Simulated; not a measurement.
# Simulated STM of Hf(0001)-c(4x2)-Sb, hcp site, part 3 of 3

Aim: Tersoff-Hamann images and vacuum spectra of Hf(0001)-c(4x2)-Sb, hcp site.

Plane-wave DFT, PBE-D3(BJ), built-in PAW (the session's first sound run).

So far, work function, upper face (eV): step 2 (relaxing the slab) 4.67; step 3 (images and spectra) 4.65.

## 4. The same run with other settings

Level of this step: plane-wave DFT, PBE-D3(BJ), built-in PAW; Tersoff-Hamann images.

A run with a changed input: it repeats the earlier run that gave the images with kpoints.mp_grid.grid from [10, 12, 1] to [3, 3, 1]; its output block differs too.

File input.yaml:

```yaml
crystal:
  lattice:
    - [6.4, 0.0, 0.0]
    - [0.0, 5.5425625842, 0.0]
    - [0.0, 0.0, 27.2090637575]
  atoms:
    - { symbol: Hf, position: [0.0, 0.33333333, 0.3123959014] }
    - { symbol: Hf, position: [0.25, 0.83333333, 0.3123959014] }
    - { symbol: Hf, position: [0.5, 0.33333333, 0.3123959014] }
    - { symbol: Hf, position: [0.75, 0.83333333, 0.3123959014] }
    - { symbol: Hf, position: [0.0, 0.0, 0.4054237256] }
    - { symbol: Hf, position: [0.25, 0.5, 0.4054237256] }
    - { symbol: Hf, position: [0.5, 0.0, 0.4054237256] }
    - { symbol: Hf, position: [0.75, 0.5, 0.4054237256] }
    - { symbol: Hf, position: [0.0, 0.3260033407, 0.5006135225] }
    - { symbol: Hf, position: [0.2448155933, 0.8352858964, 0.5000977573] }
    - { symbol: Hf, position: [0.5, 0.3384886436, 0.4991134816] }
    - { symbol: Hf, position: [0.7551844067, 0.8352858964, 0.5000977573] }
    - { symbol: Hf, position: [0.0, -0.0032085439, 0.5898606476] }
    - { symbol: Hf, position: [0.2522608981, 0.5001054775, 0.5884729578] }
    - { symbol: Hf, position: [0.5, -0.0003830279, 0.5871148847] }
    - { symbol: Hf, position: [0.7477391019, 0.5001054775, 0.5884729578] }
    - { symbol: Sb, position: [0.5, 0.3222850808, 0.6708001562] }
kpoints:
  mp_grid: { grid: [3, 3, 1] }
hamiltonian:
  xc: pbe
  dispersion: d3bj
scf:
  occupations: { method: fermi_dirac, width: 0.05 }
  convergence: { dr2_threshold: 1.0e-09 }
  n_extra_bands: 33
efield:
  axis: 3
  dipole_correction: true
  ramp_position: 0.97
  ramp_width: 0.06
output:
  band_densities: [{ e_range: [-0.4, 0] }, { e_range: [0, 0.4] }]
  write_potential: true
  write_density: true
  volumetric_format: npy
```

Started as:

```console
dft run input.yaml --threads 4 --pin off --max-ram 6144MiB --backend cpu --events-out ev --progress --plain --runs-dir out
```

Numbers of over 12 decimals in the logs are rounded to 6 here.

The program printed:

```text
[...]
Crystal: 17 atoms, lattice volume = 965.171 Å³
Basis set: ecut = 420 eV, 18901 PW (Γ)
Bands: 249, of which v1, the nominal top of the filled ones, is band 216 counted from 1 (215 counted from 0)
Symmetry: 2 space group operations
[...]
k-points: 4 of 9 (time reversal used)
[...]
SCF iter   1: F=—  HF=-258026.055669 eV  |F-HF|=—  |Δ(HF+E_count)|=         —  Δρ=6.99e-3  dr2=1.05e1  ethr=1.77e-3  p=-0.149 e·Å  D=-2.80e-2 V/Å  ΔV_dip=0.76 eV  dr2_dipole=1.05e-3  V_vac-E_F(+/−)=5.21/4.45 eV  ⟨swp⟩=6.0  Hψ=3095  notcnv=0  defer=11
[...]
SCF iter  13: F=-258025.684316 eV  HF=-258025.684316 eV  |F-HF|=0.00e0  |Δ(HF+E_count)|=   1.33e-8  Δρ=2.03e-7  dr2=8.08e-10  ethr=1.00e-12  p=-0.046 e·Å  D=-8.58e-3 V/Å  ΔV_dip=0.23 eV  dr2_dipole=2.64e-13  V_vac-E_F(+/−)=4.65/4.42 eV  ⟨swp⟩=33.5  Hψ=20322  notcnv=2
SCF 1 converged in 13 iterations: F = -258025.684316 eV  dr2 = 8.08e-10
[...]
SCF converged after 13 iterations
Free energy (F): -258025.684316 eV
[...]
Internal energy: -258025.483549 eV  (E = F + TS)
E sigma→0 (E₀):  -258025.583933 eV
Entropy (-TS):   -0.200767 eV (-11.810 meV/atom)
Fermi energy:    5.060893 eV
Dipole field:    D = -0.008576 V/Å  (p = -0.045746 e·Å, saw-weighted, corrected)
Work function:   Φ+ = 4.6535 eV   Φ− = 4.4201 eV
[...]
--- Band table (eV) ---
  k-point 0: bands = [... 212 lower, 4.9300, 5.0652, 5.2002, 5.2168, 5.2758, 5.2837, 5.3761, 5.5110, ... 29 higher]
  k-point 1: bands = [... 212 lower, 4.9788, 5.0486, 5.2107, 5.2512, 5.3153, 5.4005, 5.5433, 5.6330, ... 29 higher]
  k-point 2: bands = [... 212 lower, 4.8676, 4.9269, 4.9848, 5.0739, 5.1156, 5.1706, 5.2244, 5.2606, ... 29 higher]
  k-point 3: bands = [... 212 lower, 4.5563, 4.6455, 4.8626, 4.9897, 5.0400, 5.0504, 5.2625, 5.3292, ... 29 higher]
--- Band densities, each state counted as filled ---
  window                                       electrons  max residual (eV)  cut levels
  e_range: [-0.4, 0]                            6.444444             1.2e-6           0
  e_range: [0, 0.4]                             8.444444             1.2e-6           0
```

Wall time 2.2 min (4 threads of Intel Xeon Platinum 8259CL at 2.50GHz (Skylake/Cascade Lake), shared host); peak memory 4.1 GiB; 4.9 min of CPU time.

```tsv
quantity	this run	earlier run	difference
work function, upper face (eV)	4.653	4.652	0.0017
work function, lower face (eV)	4.420	4.394	0.026
dipole along the normal (e·Å)	-0.04575	-0.05058	0.0048
decay constant at -0.4 V (Å⁻¹)	1.266	1.239	0.028
corrugation at -0.4 V, setpoint from 3 Å (Å)	1.592	1.549	0.044
decay constant at +0.4 V (Å⁻¹)	1.192	1.202	-0.010
corrugation at +0.4 V, setpoint from 3 Å (Å)	1.331	1.346	-0.015
```

What moves beyond 0.01 in its unit (for the dipole 0.5 % and 5e-5 e·Å, for corrugations under 0.1 Å a tenth of their size): dipole along the normal (+0.00484 e·Å), corrugation at -0.4 V, setpoint from 3 Å (+0.0436 Å), decay constant at -0.4 V (+0.0275 Å⁻¹), work function, lower face (+0.0264 eV) and corrugation at +0.4 V, setpoint from 3 Å (-0.015 Å), among others.

The change shows in the results, which are not taken further.

## 5. The same run with other settings

An input spoilt on purpose, to show how the run answers: it repeats the earlier run that gave the images with efield.axis from 3 to 1, and scf.max_iter set to 80; its output block differs too.

Changes to input.yaml since step 4:

```diff
@@ -24,3 +24,3 @@
 kpoints:
-  mp_grid: { grid: [3, 3, 1] }
+  mp_grid: { grid: [10, 12, 1] }
 hamiltonian:
@@ -32,4 +32,5 @@
   n_extra_bands: 33
+  max_iter: 80
 efield:
-  axis: 3
+  axis: 1
   dipole_correction: true
```

The program printed:

```text
scf.n_extra_bands = 33 over 216 filled bands (N_el = 431.0): the run solves 249 bands
Engine: dft, x86_64-unknown-linux-gnu
Pseudopotentials: kind: paw
Pseudopotential: Hf, paw, valence charge 26, recommended cutoff 420 eV (normal), Hf.paw
Pseudopotential: Sb, paw, valence charge 15, recommended cutoff 420 eV (normal), Sb.paw
Functional definition: PBE
  parameter kappa = 0.804
  parameter beta = 0.066725
  exchange = pbe_x(kappa = kappa, mu = beta*pi^2/3)
  correlation = pbe_c(beta = beta)
Crystal: 17 atoms, lattice volume = 965.171 Å³
Basis set: ecut = 420 eV, 18901 PW (Γ)
Bands: 249, of which v1, the nominal top of the filled ones, is band 216 counted from 1 (215 counted from 0)
Symmetry: 1 space group operations
k-points: 62 of 120 (time reversal used)
Non-local potential: Hf, projectors of the file, l = 0: 3, l = 1: 2, l = 2: 2, l = 3: 3
Non-local potential: Sb, projectors of the file, l = 0: 2, l = 1: 2, l = 2: 2, l = 3: 2
PAW form: soft (Blöchl's): semilocal exchange-correlation on the pseudo side does not see the compensation charge
PAW one-centre angular grid: Hf, 590 points (default); XC on 64 Gauss nodes
PAW one-centre angular grid: Sb, 590 points (default); XC on 64 Gauss nodes
Initial density: superposition of atomic densities (neutral atoms: chi_scale 0, normalization atom), corrected by the library's trained network
Initial wavefunctions: pseudopotential atomic-orbital guess
Functional: x = pbe(κ = 0.804, μ = 0.219515), c = pbe(β = 0.066725)
Error: efield: ion 0 (Hf) at fractional coordinate 0.0000 along the field axis lies inside the sawtooth ramp with 2 of the planes that the density is read on at each end, [0.9256, 0.0744] — the ramp must sit in vacuum (an ion there feels the fictitious reversed slope); set or move the ramp (efield.ramp_position / ramp_width) or move the geometry
```

Wall time 3.6 s (4 threads); peak memory 5.5 GiB.

The input was rejected at the start.

The program's message: “Error: efield: ion 0 (Hf) at fractional coordinate 0.0000 along the field axis lies inside the sawtooth ramp with 2 of the planes that the density is read on at each end, [0.9256, 0.0744] — the ramp m …”

The fault put into the input: the field along an axis without vacuum.

## 6. Results

```json
{"work function": "4.65 eV", "filled states, sample bias -0.05 V, setpoint the mean density at 3 Å": "corrugation 1.8 Å, highest over Sb", "filled states, sample bias -0.05 V, setpoint the mean density at 5 Å": "corrugation 1.2 Å, highest over Sb", "filled states, sample bias -0.4 V, setpoint the mean density at 3 Å": "corrugation 1.5 Å, highest over Sb", "filled states, sample bias -0.4 V, setpoint the mean density at 5 Å": "corrugation 1.0 Å, highest over Sb", "filled states, sample bias -1.2 V, setpoint the mean density at 3 Å": "corrugation 1.8 Å, highest over Sb", "filled states, sample bias -1.2 V, setpoint the mean density at 5 Å": "corrugation 1.2 Å, highest over Sb", "empty states, sample bias +0.05 V, setpoint the mean density at 3 Å": "corrugation 1.7 Å, highest over Sb", "empty states, sample bias +0.05 V, setpoint the mean density at 5 Å": "corrugation 1.3 Å, highest over Sb", "empty states, sample bias +0.4 V, setpoint the mean density at 3 Å": "corrugation 1.3 Å, highest over Sb", "empty states, sample bias +0.4 V, setpoint the mean density at 5 Å": "corrugation 0.85 Å, highest over Sb", "empty states, sample bias +1.2 V, setpoint the mean density at 3 Å": "corrugation 1.3 Å, highest over Sb", "empty states, sample bias +1.2 V, setpoint the mean density at 5 Å": "corrugation 0.78 Å, highest over Sb"}
```

The bright spots lie over Sb in the filled states and over Sb in the empty states, with corrugations from 0.78 to 1.8 Å. Between 3 and 5 Å the density falls as exp(−2κz) with κ from 1.14 to 1.28 Å⁻¹, so the current drops by a factor of 9.8 to 13 per ångström. Windows of 0.1 eV or less hold few states of the mesh, so their images are sensitive to sampling. The Tersoff-Hamann model takes an s-wave tip and leaves out forces between tip and sample. The in-plane cell was held at the value typed in, not relaxed. Spin-orbit coupling is left out, which matters for the bands of elements this heavy.

[Logs are printed without paths, hosts, clocks, repeated set-up lines and the standing remarks that a program may print on its own settings, such as how far it seeks lower states.]

[Hosts, paths, dates, database ids (printed as entryN), source tags and the programs' standing remarks are cut or masked in the printed files.]
